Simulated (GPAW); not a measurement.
# A Mo chain with one N atom in line: converging a transmission

How do the numerical settings move the conductance of a Mo chain with one N atom in line?

Method: GPAW LCAO, PAW setups; Landauer transmission from Green's functions with principal layers (ASE), zero bias, in GPAW 26.7.0.

## Step 1: The structure

The cell holds 15 atoms: 14 Mo and 1 N. Cell: a = 9.000 Å, b = 9.000 Å, c = 32.662 Å, α = 90.0°, β = 90.0°, γ = 90.0°. Regions: left lead, 7 atoms (7 Mo); channel, 1 atom (1 N); right lead, 7 atoms (7 Mo). Vacuum lies along a and b. The structure is stacked along c, and the current runs across the ab planes.

Structure file:

```cif
data_structure
_symmetry_space_group_name_H-M 'P 1'
_symmetry_Int_Tables_number 1
_cell_length_a 9.0000
_cell_length_b 9.0000
_cell_length_c 32.6616
_cell_angle_alpha 90.000
_cell_angle_beta 90.000
_cell_angle_gamma 90.000
_cell_volume 2645.59
loop_
_atom_site_label
_atom_site_type_symbol
_atom_site_fract_x
_atom_site_fract_y
_atom_site_fract_z
_atom_site_occupancy
Mo1 Mo 0.50000 0.50000 0.03444 1
Mo2 Mo 0.50000 0.50000 0.10333 1
Mo3 Mo 0.50000 0.50000 0.17222 1
Mo4 Mo 0.50000 0.50000 0.24111 1
Mo5 Mo 0.50000 0.50000 0.31000 1
Mo6 Mo 0.50000 0.50000 0.37889 1
Mo7 Mo 0.50000 0.50000 0.44777 1
N8 N 0.50000 0.50000 0.50000 1
Mo9 Mo 0.50000 0.50000 0.55223 1
Mo10 Mo 0.50000 0.50000 0.62111 1
Mo11 Mo 0.50000 0.50000 0.69000 1
Mo12 Mo 0.50000 0.50000 0.75889 1
Mo13 Mo 0.50000 0.50000 0.82778 1
Mo14 Mo 0.50000 0.50000 0.89667 1
Mo15 Mo 0.50000 0.50000 0.96556 1
```

## Step 2: Base settings

All settings start at ordinary values; they are then varied in turn, with meshes following the cell where its length changes.

The input, run.py:

```python
import json
import numpy as np
from ase import Atoms
from ase.transport.calculators import TransportCalculator
from gpaw import GPAW, FermiDirac
from gpaw.lcao.tools import get_lcao_hamiltonian
from scipy.linalg import eigh

# The junction with lead layers at both ends, along the third cell vector
device = Atoms(
    ['Mo', 'Mo', 'Mo', 'Mo', 'Mo', 'Mo', 'Mo', 'N', 'Mo', 'Mo', 'Mo', 'Mo', 'Mo', 'Mo', 'Mo'],
    positions=[
        [4.50000, 4.50000, 1.12500],
        [4.50000, 4.50000, 3.37500],
        [4.50000, 4.50000, 5.62500],
        [4.50000, 4.50000, 7.87500],
        [4.50000, 4.50000, 10.12500],
        [4.50000, 4.50000, 12.37500],
        [4.50000, 4.50000, 14.62500],
        [4.50000, 4.50000, 16.33080],
        [4.50000, 4.50000, 18.03660],
        [4.50000, 4.50000, 20.28660],
        [4.50000, 4.50000, 22.53660],
        [4.50000, 4.50000, 24.78660],
        [4.50000, 4.50000, 27.03660],
        [4.50000, 4.50000, 29.28660],
        [4.50000, 4.50000, 31.53660]],
    cell=[[9.0, 0.0, 0.0], [0.0, 9.0, 0.0], [0.0, 0.0, 32.6616]],
    pbc=True)

# One principal layer of the lead: the first 5 atoms of the device
lead = Atoms(
    ['Mo', 'Mo', 'Mo', 'Mo', 'Mo'],
    positions=[
        [4.50000, 4.50000, 1.12500],
        [4.50000, 4.50000, 3.37500],
        [4.50000, 4.50000, 5.62500],
        [4.50000, 4.50000, 7.87500],
        [4.50000, 4.50000, 10.12500]],
    cell=[[9.0, 0.0, 0.0], [0.0, 9.0, 0.0], [0.0, 0.0, 11.25]],
    pbc=True)

settings = dict(mode='lcao', basis='dzp', xc='LDA', h=0.18,
                occupations=FermiDirac(0.1), maxiter=250,
                mixer=dict(beta=0.1, nmaxold=8, weight=100.0),
                convergence=dict(density=0.0001))
energies = np.arange(-2, 2 + 1e-9, 0.05)
eta = 0.0001
n1, n2 = 1, 1
# k and -k transmit alike, so half of the mesh across the current serves
mesh = [(i, j) for i in range(n1) for j in range(n2) if (i, j) <= (-i % n1, -j % n2)]
weights = np.array([1 if (i, j) == (-i % n1, -j % n2) else 2 for i, j in mesh]) / (n1 * n2)

# [... helper functions left out ...]
fermi_lead = ground_state(lead, (1, 1, 10), 'lead.txt')
fermi_device = ground_state(device, (1, 1, 3), 'device.txt')
# [... loop over the mesh left out, but for ...]
        # Shift the lead onto the potential of the device's first layer
        shift = ((H[:, 0, 0] - H0[:, 0, 0]) / S0[0, 0]).real.mean()
# [...]
kT = 8.617333e-5 * 500
bias = [0.1, 0.2, 0.5, 1.0, 1.5, 2.0]
# [... integrals and printing left out ...]
```

Launch:

```console
OMP_NUM_THREADS=1 OPENBLAS_NUM_THREADS=2 python run.py
```

Output:

```text
basis functions: device 419, principal layer 145
Fermi level: lead -2.9955 eV, device -3.0255 eV; lead shifted by 0.0068 eV
largest coupling past the next layer 2.75e-05 eV, largest misfit of the first layer 0.057 eV
  E-E_F (eV)   T (one spin)  [channel counts left out]
    -2.000    1.8837e+00
    -1.950    1.9188e+00
    -1.900    1.9517e+00
    -1.850    1.9825e+00
    -1.800    2.0116e+00
    -1.750    2.0397e+00
    -1.700    2.0674e+00
    -1.650    2.0954e+00
    -1.600    2.1265e+00
    -1.550    2.1684e+00
    -1.500    2.2327e+00
    -1.450    2.2675e+00
    -1.400    2.2979e+00
    -1.350    2.3243e+00
    -1.300    2.3471e+00
    -1.250    2.3673e+00
[...]
1.650    2.2005e+00
     1.700    2.1283e+00
     1.750    2.0450e+00
     1.800    1.9431e+00
     1.850    1.8136e+00
     1.900    1.6399e+00
     1.950    1.3986e+00
     2.000    1.0898e+00
conductance at 500 K: 2.8331 G0 a cell; thermopower 0.5072 uV/K
current from the zero-bias T(E) at 0.1 V: 21.947 uA
current from the zero-bias T(E) at 0.2 V: 43.87 uA
current from the zero-bias T(E) at 0.5 V: 109.28 uA
current from the zero-bias T(E) at 1.0 V: 215.96 uA
current from the zero-bias T(E) at 1.5 V: 318.83 uA
current from the zero-bias T(E) at 2.0 V: 418.3 uA
```

Run time: 4.4 min. Hardware: 2 threads of Arm Neoverse V1, shared host; peak memory 2 GiB.

Numbers from this step:

```yaml
conductance: 2.833 G₀
largest_coupling_past_the_next_principal_layer: 2.75e-5 eV
largest_misfit_of_the_first_principal_layer: 0.05711 eV
shift_that_aligns_the_lead: 0.006827 eV
basis_functions_of_the_junction: 419
basis_functions_of_a_principal_layer: 145
transmission_at_the_fermi_level_one_spin: 2.837
```

One spin. Table of transmission, zone mean by energy, zero at the Fermi level:

energy (eV), transmission, zone mean and a bar from the least value:
```
   -2.000       1.88 ##############
   -1.800       2.01 ################
   -1.600       2.13 ##################
   -1.400       2.30 #####################
   -1.200       2.39 ######################
   -1.000       2.45 #######################
   -0.800       2.52 #########################
   -0.600       2.64 ###########################
   -0.400       2.76 #############################
   -0.200       2.84 ##############################
   -0.100       2.84 ##############################
    0.000       2.84 ##############################
    0.200       2.79 #############################
    0.400       2.74 ############################
    0.600       2.69 ###########################
    0.800       2.65 ###########################
    1.000       2.61 ##########################
    1.200       2.54 #########################
    1.400       2.43 #######################
    1.600       2.26 ####################
    1.800       1.94 ###############
    2.000       1.09
```

Not self-consistent under bias; the bias window is split evenly. Table of current through one cell, from the zero-bias transmission by bias:

| bias (V) | current through one cell, from the zero-bias transmission (μA) |
| --- | --- |
| 0.100 | 21.9 |
| 0.200 | 43.9 |
| 0.500 | 109 |
| 1.000 | 216 |
| 1.500 | 319 |
| 2.000 | 418 |

Couplings past the next layer reach 2.7e-5 eV, small enough to drop; the matrix elements of the cell's first layer differ from the bulk lead's by up to 0.057 eV. That layer keeps its own values in the calculation, and only beyond it is the lead taken as perfect. The Fermi levels of lead and junction count from different zeros of potential, one for each periodic cell; with both set to zero, the small remaining shift is what aligns them. By hand: G = 2.833 × 77.48 μS = 220 μS, a resistance of 4.56 kΩ; at 0.1 V a linear junction would pass 22.0 μA, and the integral over the bias window gives 21.9 μA.

## Step 3: Varying the lead periods between scatterer and principal layer, 11 atoms: buffer = 0

Lead periods next to the scatterer let its potential die away before the semi-infinite lead is joined.

System of this step: Mo chain with one N atom in line. The cell holds 11 atoms: 10 Mo and 1 N. Cell: a = 9.000 Å, b = 9.000 Å, c = 23.662 Å, α = 90.0°, β = 90.0°, γ = 90.0°. Regions: left lead, 5 atoms (5 Mo); channel, 1 atom (1 N); right lead, 5 atoms (5 Mo). Vacuum lies along a and b. The structure is stacked along c, and the current runs across the ab planes.

run.py, as its differences from that of step 2:

```diff
@@ -10,3 +10,3 @@
 device = Atoms(
-    ['Mo', 'Mo', 'Mo', 'Mo', 'Mo', 'Mo', 'Mo', 'N', 'Mo', 'Mo', 'Mo', 'Mo', 'Mo', 'Mo', 'Mo'],
+    ['Mo', 'Mo', 'Mo', 'Mo', 'Mo', 'N', 'Mo', 'Mo', 'Mo', 'Mo', 'Mo'],
     positions=[
@@ -17,13 +17,9 @@
         [4.50000, 4.50000, 10.12500],
-        [4.50000, 4.50000, 12.37500],
-        [4.50000, 4.50000, 14.62500],
-        [4.50000, 4.50000, 16.33080],
+        [4.50000, 4.50000, 11.83080],
+        [4.50000, 4.50000, 13.53660],
+        [4.50000, 4.50000, 15.78660],
         [4.50000, 4.50000, 18.03660],
         [4.50000, 4.50000, 20.28660],
-        [4.50000, 4.50000, 22.53660],
-        [4.50000, 4.50000, 24.78660],
-        [4.50000, 4.50000, 27.03660],
-        [4.50000, 4.50000, 29.28660],
-        [4.50000, 4.50000, 31.53660]],
-    cell=[[9.0, 0.0, 0.0], [0.0, 9.0, 0.0], [0.0, 0.0, 32.6616]],
+        [4.50000, 4.50000, 22.53660]],
+    cell=[[9.0, 0.0, 0.0], [0.0, 9.0, 0.0], [0.0, 0.0, 23.6616]],
     pbc=True)
```

Output:

```text
basis functions: device 303, principal layer 145
Fermi level: lead -2.9955 eV, device -3.0429 eV; lead shifted by 0.0227 eV
largest coupling past the next layer 2.75e-05 eV, largest misfit of the first layer 2.420 eV
  E-E_F (eV)   T (one spin)  [channel counts left out]
    -2.000    1.7577e+00
    -1.950    1.7893e+00
    -1.900    1.8205e+00
    -1.850    1.8518e+00
    -1.800    1.8832e+00
    -1.750    1.9153e+00
    -1.700    1.9485e+00
    -1.650    1.9830e+00
    -1.600    2.0226e+00
    -1.550    2.0752e+00
    -1.500    2.2291e+00
    -1.450    2.1181e+00
    -1.400    2.1295e+00
    -1.350    2.1607e+00
    -1.300    2.2064e+00
    -1.250    2.2594e+00
[...]
1.650    2.2341e+00
     1.700    2.1701e+00
     1.750    2.0846e+00
     1.800    1.9715e+00
     1.850    1.8204e+00
     1.900    1.6213e+00
     1.950    1.3755e+00
     2.000    1.1204e+00
conductance at 500 K: 2.8086 G0 a cell; thermopower 0.2318 uV/K
current from the zero-bias T(E) at 0.1 V: 21.755 uA
current from the zero-bias T(E) at 0.2 V: 43.478 uA
current from the zero-bias T(E) at 0.5 V: 108.2 uA
current from the zero-bias T(E) at 1.0 V: 214.02 uA
current from the zero-bias T(E) at 1.5 V: 316.97 uA
current from the zero-bias T(E) at 2.0 V: 416.79 uA
```

It took 2.9 min on 2 threads; peak memory 1.6 GiB.

This step gave:

| Quantity | Value |
| --- | --- |
| conductance | 2.809 G₀ |
| largest misfit of the first principal layer | 2.420 eV |
| shift that aligns the lead | 0.02274 eV |
| basis functions of the junction | 303 |
| transmission at the Fermi level (one spin) | 2.814 |

One spin. The transmission, zone mean by energy, zero at the Fermi level:

energy (eV), transmission, zone mean and a bar from the least value:
```
    -2.00       1.76 ###########
    -1.85       1.85 #############
    -1.70       1.95 ###############
    -1.60       2.02 ################
    -1.45       2.12 ##################
    -1.30       2.21 ###################
    -1.15       2.37 ######################
    -1.05       2.45 ########################
    -0.90       2.53 #########################
    -0.75       2.58 ##########################
    -0.60       2.63 ###########################
    -0.50       2.68 ###########################
    -0.35       2.73 ############################
    -0.20       2.79 #############################
    -0.05       2.82 ##############################
     0.00       2.81 ##############################
     0.05       2.81 ##############################
     0.20       2.78 #############################
     0.35       2.75 #############################
     0.50       2.72 ############################
     0.60       2.70 ############################
     0.75       2.66 ###########################
     0.90       2.62 ##########################
     1.05       2.57 ##########################
     1.15       2.53 #########################
     1.30       2.46 ########################
     1.45       2.39 ######################
     1.60       2.29 #####################
     1.70       2.17 ###################
     1.85       1.82 ############
     2.00       1.12
```

Not self-consistent under bias; the bias window is split evenly. Current through one cell, from the zero-bias transmission against bias:

```
bias (V)  current through one cell, from the zero-bias transmission (μA)
   0.100                                                            21.8
   0.200                                                            43.5
   0.500                                                             108
   1.000                                                             214
   1.500                                                             317
   2.000                                                             417
```

The conductance, 2.81 G₀, lies 0.9 % below that of the base run. Couplings past the next layer reach 2.7e-5 eV, small enough to drop; the matrix elements of the cell's first layer differ from the bulk lead's by up to 2.4 eV. That layer keeps its own values in the calculation, and only beyond it is the lead taken as perfect.

## Step 4: Lead periods between scatterer and principal layer, 13 atoms: buffer = 1

System of this step: Mo chain with one N atom in line. The cell holds 13 atoms: 12 Mo and 1 N. Its edges and angles: a = 9.000 Å, b = 9.000 Å, c = 28.162 Å, α = 90.0°, β = 90.0°, γ = 90.0°. Regions: left lead, 6 atoms (6 Mo); channel, 1 atom (1 N); right lead, 6 atoms (6 Mo). Vacuum lies along a and b. The structure is stacked along c, and the current runs across the ab planes.

run.py, as its differences from that of step 3:

```diff
@@ -10,3 +10,3 @@
 device = Atoms(
-    ['Mo', 'Mo', 'Mo', 'Mo', 'Mo', 'N', 'Mo', 'Mo', 'Mo', 'Mo', 'Mo'],
+    ['Mo', 'Mo', 'Mo', 'Mo', 'Mo', 'Mo', 'N', 'Mo', 'Mo', 'Mo', 'Mo', 'Mo', 'Mo'],
     positions=[
@@ -17,4 +17,4 @@
         [4.50000, 4.50000, 10.12500],
-        [4.50000, 4.50000, 11.83080],
-        [4.50000, 4.50000, 13.53660],
+        [4.50000, 4.50000, 12.37500],
+        [4.50000, 4.50000, 14.08080],
         [4.50000, 4.50000, 15.78660],
@@ -22,4 +22,6 @@
         [4.50000, 4.50000, 20.28660],
-        [4.50000, 4.50000, 22.53660]],
-    cell=[[9.0, 0.0, 0.0], [0.0, 9.0, 0.0], [0.0, 0.0, 23.6616]],
+        [4.50000, 4.50000, 22.53660],
+        [4.50000, 4.50000, 24.78660],
+        [4.50000, 4.50000, 27.03660]],
+    cell=[[9.0, 0.0, 0.0], [0.0, 9.0, 0.0], [0.0, 0.0, 28.1616]],
     pbc=True)
```

Output:

```text
basis functions: device 361, principal layer 145
Fermi level: lead -2.9955 eV, device -3.0345 eV; lead shifted by 0.0045 eV
largest coupling past the next layer 2.75e-05 eV, largest misfit of the first layer 0.114 eV
  E-E_F (eV)   T (one spin)  [channel counts left out]
    -2.000    1.8570e+00
    -1.950    1.8874e+00
    -1.900    1.9167e+00
    -1.850    1.9451e+00
    -1.800    1.9731e+00
    -1.750    2.0011e+00
    -1.700    2.0295e+00
    -1.650    2.0603e+00
    -1.600    2.0939e+00
    -1.550    2.1389e+00
    -1.500    2.2085e+00
    -1.450    2.2518e+00
    -1.400    2.2852e+00
    -1.350    2.3143e+00
    -1.300    2.3410e+00
    -1.250    2.3662e+00
[...]
1.650    2.2159e+00
     1.700    2.1548e+00
     1.750    2.0733e+00
     1.800    1.9725e+00
     1.850    1.8451e+00
     1.900    1.6790e+00
     1.950    1.4527e+00
     2.000    1.1247e+00
conductance at 500 K: 2.8219 G0 a cell; thermopower 0.5779 uV/K
current from the zero-bias T(E) at 0.1 V: 21.861 uA
current from the zero-bias T(E) at 0.2 V: 43.702 uA
current from the zero-bias T(E) at 0.5 V: 108.91 uA
current from the zero-bias T(E) at 1.0 V: 215.57 uA
current from the zero-bias T(E) at 1.5 V: 318.81 uA
current from the zero-bias T(E) at 2.0 V: 418.67 uA
```

Run time: 3.5 min. Hardware: 2 threads; peak memory 1.8 GiB.

Numbers from this step:

| Property | Result |
| --- | --- |
| conductance | 2.822 G₀ |
| largest misfit of the first principal layer | 0.1141 eV |
| shift that aligns the lead | 0.004528 eV |
| basis functions of the junction | 361 |
| transmission at the Fermi level (one spin) | 2.825 |

One spin. Table of transmission, zone mean by energy, zero at the Fermi level:

```csv
energy (eV),"transmission, zone mean"
-2.00,1.86
-1.85,1.95
-1.70,2.03
-1.60,2.09
-1.45,2.25
-1.30,2.34
-1.15,2.41
-1.05,2.45
-0.90,2.50
-0.75,2.56
-0.60,2.65
-0.50,2.70
-0.35,2.78
-0.20,2.83
-0.10,2.84
-0.05,2.83
0.00,2.83
0.05,2.82
0.20,2.78
0.35,2.75
0.50,2.72
0.60,2.70
0.75,2.67
0.90,2.64
1.05,2.59
1.15,2.56
1.30,2.48
1.45,2.40
1.60,2.28
1.70,2.15
1.85,1.85
2.00,1.12
```

Not self-consistent under bias; the bias window is split evenly. The current through one cell, from the zero-bias transmission by bias:

| bias (V) | current through one cell, from the zero-bias transmission (μA) |
| --- | --- |
| 0.100 | 21.9 |
| 0.200 | 43.7 |
| 0.500 | 109 |
| 1.000 | 216 |
| 1.500 | 319 |
| 2.000 | 419 |

The conductance, 2.82 G₀, lies 0.4 % below that of the base run. Couplings past the next layer reach 2.7e-5 eV, small enough to drop; the matrix elements of the cell's first layer differ from the bulk lead's by up to 0.11 eV. That layer keeps its own values in the calculation, and only beyond it is the lead taken as perfect.

## Step 5: Lead periods between scatterer and principal layer, 19 atoms: buffer = 4

System of this step: Mo chain with one N atom in line. The cell holds 19 atoms: 18 Mo and 1 N. Its edges and angles: a = 9.000 Å, b = 9.000 Å, c = 41.662 Å, α = 90.0°, β = 90.0°, γ = 90.0°. Regions: left lead, 9 atoms (9 Mo); channel, 1 atom (1 N); right lead, 9 atoms (9 Mo). Vacuum lies along a and b. The structure is stacked along c, and the current runs across the ab planes.

run.py, as its differences from that of step 4:

```diff
@@ -10,3 +10,3 @@
 device = Atoms(
-    ['Mo', 'Mo', 'Mo', 'Mo', 'Mo', 'Mo', 'N', 'Mo', 'Mo', 'Mo', 'Mo', 'Mo', 'Mo'],
+    ['Mo', 'Mo', 'Mo', 'Mo', 'Mo', 'Mo', 'Mo', 'Mo', 'Mo', 'N', 'Mo', 'Mo', 'Mo', 'Mo', 'Mo', 'Mo', 'Mo', 'Mo', 'Mo'],
     positions=[
@@ -18,10 +18,16 @@
         [4.50000, 4.50000, 12.37500],
-        [4.50000, 4.50000, 14.08080],
-        [4.50000, 4.50000, 15.78660],
-        [4.50000, 4.50000, 18.03660],
-        [4.50000, 4.50000, 20.28660],
+        [4.50000, 4.50000, 14.62500],
+        [4.50000, 4.50000, 16.87500],
+        [4.50000, 4.50000, 19.12500],
+        [4.50000, 4.50000, 20.83080],
         [4.50000, 4.50000, 22.53660],
         [4.50000, 4.50000, 24.78660],
-        [4.50000, 4.50000, 27.03660]],
-    cell=[[9.0, 0.0, 0.0], [0.0, 9.0, 0.0], [0.0, 0.0, 28.1616]],
+        [4.50000, 4.50000, 27.03660],
+        [4.50000, 4.50000, 29.28660],
+        [4.50000, 4.50000, 31.53660],
+        [4.50000, 4.50000, 33.78660],
+        [4.50000, 4.50000, 36.03660],
+        [4.50000, 4.50000, 38.28660],
+        [4.50000, 4.50000, 40.53660]],
+    cell=[[9.0, 0.0, 0.0], [0.0, 9.0, 0.0], [0.0, 0.0, 41.6616]],
     pbc=True)
@@ -53,3 +59,3 @@
 fermi_lead = ground_state(lead, (1, 1, 10), 'lead.txt')
-fermi_device = ground_state(device, (1, 1, 3), 'device.txt')
+fermi_device = ground_state(device, (1, 1, 2), 'device.txt')
 # [... loop over the mesh left out, but for ...]
```

Output:

```text
basis functions: device 535, principal layer 145
Fermi level: lead -2.9955 eV, device -3.0216 eV; lead shifted by 0.0040 eV
largest coupling past the next layer 2.75e-05 eV, largest misfit of the first layer 0.054 eV
  E-E_F (eV)   T (one spin)  [channel counts left out]
    -2.000    1.8400e+00
    -1.950    1.8830e+00
    -1.900    1.9257e+00
[...]
1.950    1.3975e+00
     2.000    1.1110e+00
conductance at 500 K: 2.8345 G0 a cell; thermopower 0.8325 uV/K
current from the zero-bias T(E) at 0.1 V: 21.959 uA
current from the zero-bias T(E) at 0.2 V: 43.901 uA
current from the zero-bias T(E) at 0.5 V: 109.39 uA
current from the zero-bias T(E) at 1.0 V: 216.06 uA
current from the zero-bias T(E) at 1.5 V: 319.04 uA
current from the zero-bias T(E) at 2.0 V: 418.65 uA
```

Wall time 5.7 min (2 threads); peak memory 2.5 GiB.

One spin. Table of transmission, zone mean by energy, zero at the Fermi level:

```
energy (eV)  transmission, zone mean
     -2.000                     1.84
     -1.800                     2.01
     -1.600                     2.15
     -1.400                     2.33
     -1.200                     2.40
     -1.000                     2.45
     -0.800                     2.51
     -0.600                     2.65
     -0.400                     2.76
     -0.200                     2.85
     -0.150                     2.86
      0.000                     2.84
      0.200                     2.78
      0.400                     2.72
      0.600                     2.69
      0.800                     2.67
      1.000                     2.62
      1.200                     2.54
      1.400                     2.42
      1.600                     2.26
      1.800                     1.93
      2.000                     1.11
```

The conductance equals that of the base run to 0.2 %. Couplings past the next layer reach 2.7e-5 eV, small enough to drop; the matrix elements of the cell's first layer differ from the bulk lead's by up to 0.054 eV. That layer keeps its own values in the calculation, and only beyond it is the lead taken as perfect.

[end of part 1 of 4]

[Logs are printed without paths, hosts, clocks, repeated set-up lines and the standing remarks that a program may print on its own settings, such as how far it seeks lower states.]

[Hosts, paths, dates, database ids (printed as entryN), source tags and the programs' standing remarks are cut or masked in the printed files.]
